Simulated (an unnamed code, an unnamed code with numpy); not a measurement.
# Carriers in GaSb, part 2 of 2

Aim: where do the bands of GaSb have their extrema, how heavy are electrons and holes, and what Seebeck coefficient follows?

unnamed code; DFT r2SCAN, scalar-relativistic, plane waves, PAW; PAW set soft_1.

So far, gap on the ground-state mesh (eV): step 2 (a first look on a coarse mesh) 0.554; step 3 (relaxing cell and atoms, k-mesh 8×8×8, smearing width 0.02 eV) 0.416; step 8 (k-mesh 8×8×8, smearing width 0.01 eV, other band count) 0.416.

## 9. Boltzmann transport at constant relaxation time

Boltzmann transport with one relaxation time: doping only moves the chemical potential, and τ drops out of the Seebeck and Hall coefficients.

This step: DFT r2SCAN, scalar-relativistic, plane waves, PAW; PAW set soft_1 (unnamed code with numpy post-processing).

This step gave:

```
hole density-of-states mass at 300 K     : 0.82 m_e, all valleys
electron density-of-states mass at 300 K : 0.0449 m_e, all valleys; rough where light
gap used                                 : 0.4156 eV
```

Rigid bands, constant relaxation time; rows that the mesh does not resolve are left out; x, y and z agree. Transport, by row:

```
T (K)  doping (cm^-3, + holes)  mu - E_VBM (eV)  S x (uV/K)  sigma/tau x (1/(Ω m s))  kappa_e/tau x (W/(m K s))  S² sigma/tau x (W/(m K² s))  R_H, B along z (cm³/C)  Lorenz number (1e-8 V²/K²)  conductivity mass (m_e)  minority/majority carriers  mean S with tau ~ 1/DOS (uV/K)
  300                 -1.00e21            1.146       -29.8                  1.44e20                    1.06e15                      1.28e11                 -0.0051                        2.45                    0.195                    1.00e-21                            16.8
  300                 -3.00e20           0.9193       -38.6                  5.61e19                    3.94e14                      8.35e10                 -0.0179                        2.34                    0.151                    2.20e-17                           -18.2
  300                 -1.00e20           0.7936       -73.7                  2.21e19                    1.49e14                      1.20e11                 -0.0586                        2.25                    0.128                    8.70e-15                           -22.9
  300                  1.00e17           0.1351       691.6                  8.49e15                    6.15e10                       4.06e9                    89.2                        2.41                    0.332                     4.60e-5                           586.6
  300                  1.00e18           0.0751       494.2                  8.51e16                    5.88e11                      2.08e10                    8.92                         2.3                    0.331                     4.50e-7                             418
  300                  3.00e18           0.0457       400.6                  2.57e17                    1.77e12                      4.12e10                    2.96                         2.3                    0.329                     4.90e-8                           324.5
  300                  1.00e19           0.0111       300.8                  8.70e17                    6.01e12                      7.87e10                    0.87                         2.3                    0.324                     3.80e-9                           224.3
  300                  3.00e19          -0.0261       217.6                  2.70e18                    1.83e13                      1.28e11                   0.272                        2.26                    0.314                    3.00e-10                           143.4
  300                  1.00e20           -0.081       137.2                  9.62e18                    5.84e13                      1.81e11                  0.0716                        2.02                    0.293                    1.10e-11                            94.8
  300                  3.00e20          -0.1655        66.1                  3.00e19                    1.94e14                      1.31e11                    0.02                        2.15                    0.281                    1.40e-13                            48.9
  300                  1.00e21          -0.3591        27.1                  8.69e19                    6.30e14                      6.37e10                 0.00562                        2.42                    0.324                    2.30e-17                              11
  600                 -1.00e21            1.129       -54.7                  1.41e20                    2.09e15                      4.21e11                -0.00519                        2.48                      0.2                    1.90e-11                            14.6
  600                 -3.00e20           0.9075       -80.2                  5.44e19                    7.47e14                      3.50e11                 -0.0181                        2.29                    0.156                     4.70e-9                             -28
  600                 -1.00e20           0.7729      -129.6                  2.10e19                    2.84e14                      3.54e11                 -0.0595                        2.25                    0.134                     1.90e-7                             6.7
  600                 -3.00e19            0.673      -177.2                  7.55e18                    1.28e14                      2.37e11                  -0.225                        2.81                    0.112                     4.40e-6                              29
  600                 -1.00e18           0.4344      -263.3                  4.50e17                    1.09e13                      3.12e10                   -6.86                        4.04                   0.0634                       0.013                          -158.1
  600                  1.00e17           0.2973      -101.8                  6.02e16                    1.16e13                       6.24e8                   -34.9                        32.2                        -                        0.47                            -342
  600                  1.00e18           0.2102       496.7                  1.04e17                    7.45e12                      2.55e10                    3.49                          12                    0.277                       0.017                          -314.3
  600                  3.00e18           0.1536       484.6                  2.85e17                    5.39e12                      6.69e10                    2.22                        3.15                    0.297                      0.0019                            74.8
  600                  1.00e19           0.0896         392                  9.43e17                    1.09e13                      1.45e11                   0.703                        1.93                    0.299                     1.70e-4                           284.6
  600                  3.00e19           0.0276       300.1                  2.85e18                    3.10e13                      2.56e11                   0.231                        1.82                    0.297                     1.70e-5                           237.8
  600                  1.00e20          -0.0516       201.3                  9.66e18                    1.05e14                      3.92e11                  0.0657                        1.81                    0.292                     1.10e-6                           156.4
  600                  3.00e20          -0.1533       117.2                  2.90e19                    3.39e14                      3.99e11                  0.0202                        1.95                    0.291                     5.00e-8                            85.6
  600                  1.00e21          -0.3514        56.6                  8.60e19                    1.20e15                      2.75e11                 0.00548                        2.32                    0.328                    3.30e-10                              27
  900                 -1.00e21            1.106         -81                  1.36e20                    2.96e15                      8.91e11                -0.00526                        2.42                    0.208                     7.60e-8                             4.4
  900                 -3.00e20           0.8834      -119.5                  5.18e19                    1.07e15                      7.39e11                 -0.0185                         2.3                    0.163                     4.50e-6                           -25.7
  900                 -1.00e20           0.7368      -176.5                  1.98e19                    4.12e14                      6.16e11                 -0.0605                        2.31                    0.142                     8.80e-5                            -4.4
  900                 -3.00e19           0.6138        -237                  6.84e18                    1.75e14                      3.84e11                  -0.227                        2.84                    0.124                      0.0014                           -28.9
  900                 -1.00e19           0.5151      -281.6                  2.64e18                    9.42e13                      2.10e11                  -0.717                        3.96                    0.108                       0.015                           -88.6
  900                 -3.00e18           0.4234      -298.6                  1.04e18                    7.79e13                      9.31e10                   -1.96                        8.28                        -                        0.14                          -155.9
  900                 -1.00e18           0.3745      -246.9                  6.60e17                    9.37e13                      4.03e10                   -2.85                        15.8                        -                        0.48                          -194.9
  900                 -1.00e17           0.3487        -176                  5.45e17                    1.06e14                      1.69e10                   -3.01                        21.6                        -                        0.93                          -216.4
  900                  1.00e17           0.3429      -154.8                  5.26e17                    1.09e14                      1.26e10                   -2.98                          23                        -                        0.93                            -221
  900                  1.00e18           0.3175       -41.3                  4.74e17                    1.18e14                       8.09e8                    -2.5                        27.6                        -                        0.49                          -239.6
  900                  3.00e18           0.2714       195.2                  4.97e17                    1.12e14                      1.89e10                  -0.744                        25.1                        -                        0.15                          -258.6
  900                  1.00e19            0.188       381.4                  1.02e18                    6.64e13                      1.48e11                   0.434                        7.26                    0.282                       0.018                          -140.7
  900                  3.00e19           0.1001         339                  2.85e18                    6.19e13                      3.28e11                   0.205                        2.41                    0.297                       0.002                           145.3
  900                  1.00e20          -0.0068       244.1                  9.45e18                    1.55e14                      5.63e11                  0.0623                        1.82                    0.298                     1.50e-4                             183
  900                  3.00e20          -0.1294       157.3                  2.79e19                    4.77e14                      6.91e11                  0.0198                         1.9                    0.303                     1.00e-5                           115.1
  900                  1.00e21          -0.3387        84.2                  8.45e19                    1.67e15                      6.00e11                 0.00542                         2.2                    0.333                     2.10e-7                            45.2
```

Mean of the diagonal. Table of Seebeck coefficient by p-type doping:

```
p-type doping (cm^-3)  300 K (μV/K)  600 K (μV/K)  900 K (μV/K)
               1.0e17           692          -102          -155
               1.0e18           494           497         -41.3
               3.0e18           401           485           195
               1.0e19           301           392           381
               3.0e19           218           300           339
               1.0e20           137           201           244
               3.0e20          66.1           117           157
               1.0e21          27.1          56.6          84.2
```

The density of states has structure finer than the step of the table below, so its rows give means over 0.1 eV, whole bins alone (the curve runs from -1.5 to 1.9 eV). Peaks (eV: height): -1.46: 1.47, -1.28: 1.45.

Table of density of states by energy, zero at the valence-band maximum; means over each step:

energy (eV), density of states (states/eV/cell) and a bar:
```
     -1.4       1.34 #############################
     -1.3       1.31 ############################
     -1.2       1.22 ##########################
     -1.1       0.93 ####################
     -1.0       0.77 #################
     -0.9       0.66 ##############
     -0.8       0.55 ############
     -0.7       0.47 ##########
     -0.6       0.41 #########
     -0.5       0.35 ########
     -0.4       0.29 ######
     -0.3       0.23 #####
     -0.2       0.17 ####
     -0.1       0.13 ###
      0.0       0.02 
      0.1       0.00 
      0.2       0.00 
      0.3       0.00 
      0.4       0.00 
      0.5       0.00 
      0.6       0.00 
      0.7       0.02 #
      0.8       0.07 ##
      0.9       0.11 ##
      1.0       0.14 ###
      1.1       0.22 #####
      1.2       0.40 #########
      1.3       0.56 ############
      1.4       0.70 ###############
      1.5       0.85 ##################
      1.6       1.01 ######################
      1.7       1.18 ##########################
      1.8       1.39 ##############################
```

The hot, lightly doped rows show conduction by both carriers. Its onset is set by the gap, which a semilocal level does not get right.

Settings: bands on 16×16×16 points, 940 star functions (5 a point), sums on 99×99×99; no shift of the gap.

The thermal density-of-states mass of electrons, 0.045 mₑ, differs from 0.023 mₑ from the curvature and the valley count: the sum on the mesh is rough for so light a band.

## 10. What came out

```json
{"gap": "0.416 eV, direct", "valence-band maximum": "Γ", "conduction-band minimum": "Γ", "electron masses (mₑ)": "0.0229, 0.0229, 0.0229", "hole masses along [100], from the top branch down (mₑ)": "0.261, 0.261, 0.0225", "hole masses along [111], from the top branch down (mₑ)": "0.606, 0.606, 0.0206", "Seebeck coefficient at 300 K, p-type 1e19 cm⁻³ (x, y, z)": "301, 301, 301 µV/K"}
```

**Reading.** GaSb has a direct gap of 0.42 eV at this level, from Γ to Γ, with conductivity masses of 0.023 mₑ (from the curvature) for electrons and 0.33 mₑ (thermal average) for holes. The conduction valley is nearly isotropic. It turns non-parabolic quickly (2.4 per eV), so the mass rises with filling. The valence top is 3-fold degenerate, so holes have several branches whose masses depend on direction. Spin–orbit coupling, left out here, would split a branch off, which lowers the hole density of states and the p-type Seebeck coefficient. At 1e20 cm⁻³ and 300 K the power factor over τ is larger for holes, by a factor of 1.5; equal relaxation times are assumed, which favours heavy bands. At low doping and high temperature, carriers excited across this gap cut the Seebeck coefficient and raise the Lorenz number. In a two-band k·p picture mₑ/m* = 1 + E_P/E_g, which gives a Kane energy of 18 eV: the mass scales with the gap, so a level that opens the gap makes the electrons heavier. Between 1e17 and 1e18 cm⁻³ the Seebeck coefficient of holes falls by 197 µV/K, the (k/e) ln 10 = 198 µV/K a decade of a non-degenerate gas. At 300 K and 1e18 cm⁻³ the holes give a Lorenz number of 2.30e-8 V²/K², against 1.86e-8 for one parabolic band: non-parabolic or further bands raise it, and so does an edge that the interpolation resolves poorly, so the value is rough. Semilocal functionals usually give gaps that are too small, and light masses that are too light along with them. Spin–orbit coupling is left out, which can shift and split bands of the heavier elements. The PAW files were made for PBE, whichever functional acts on the valence electrons.

Wall times in the study that this comes from, which may hold more runs than are used here (unnamed code, r2SCAN, GaSb, 2 atoms, cutoff 500 eV), all on 4 threads of AMD EPYC (Zen 3), shared host:

| run | k-mesh | dense mesh | runs | wall time |
| --- | --- | --- | --- | --- |
| SCF | 6×6×6 | – | 1 | 3.3 s |
| cell relaxation | 8×8×8 | – | 2 | 9.8 to 16 s each |
| SCF, dense-mesh levels and bands, from a saved state | 8×8×8 | 16×16×16 | 1 | 16 s |
| SCF and states at listed k-points, from a saved state | 8×8×8 | – | 3 | 5.5 to 18 s each |

Each time is that of one step. Some steps read the files of earlier runs, which need not all be listed here.

[Launcher and loader lines and one remark on files are left out of these logs.]

[Logs are printed without paths, hosts, clocks, repeated set-up lines and the standing remarks that a program may print on its own settings, such as how far it seeks lower states.]

[Hosts, paths, dates, database ids (printed as entryN), source tags and the programs' standing remarks are cut or masked in the printed files.]
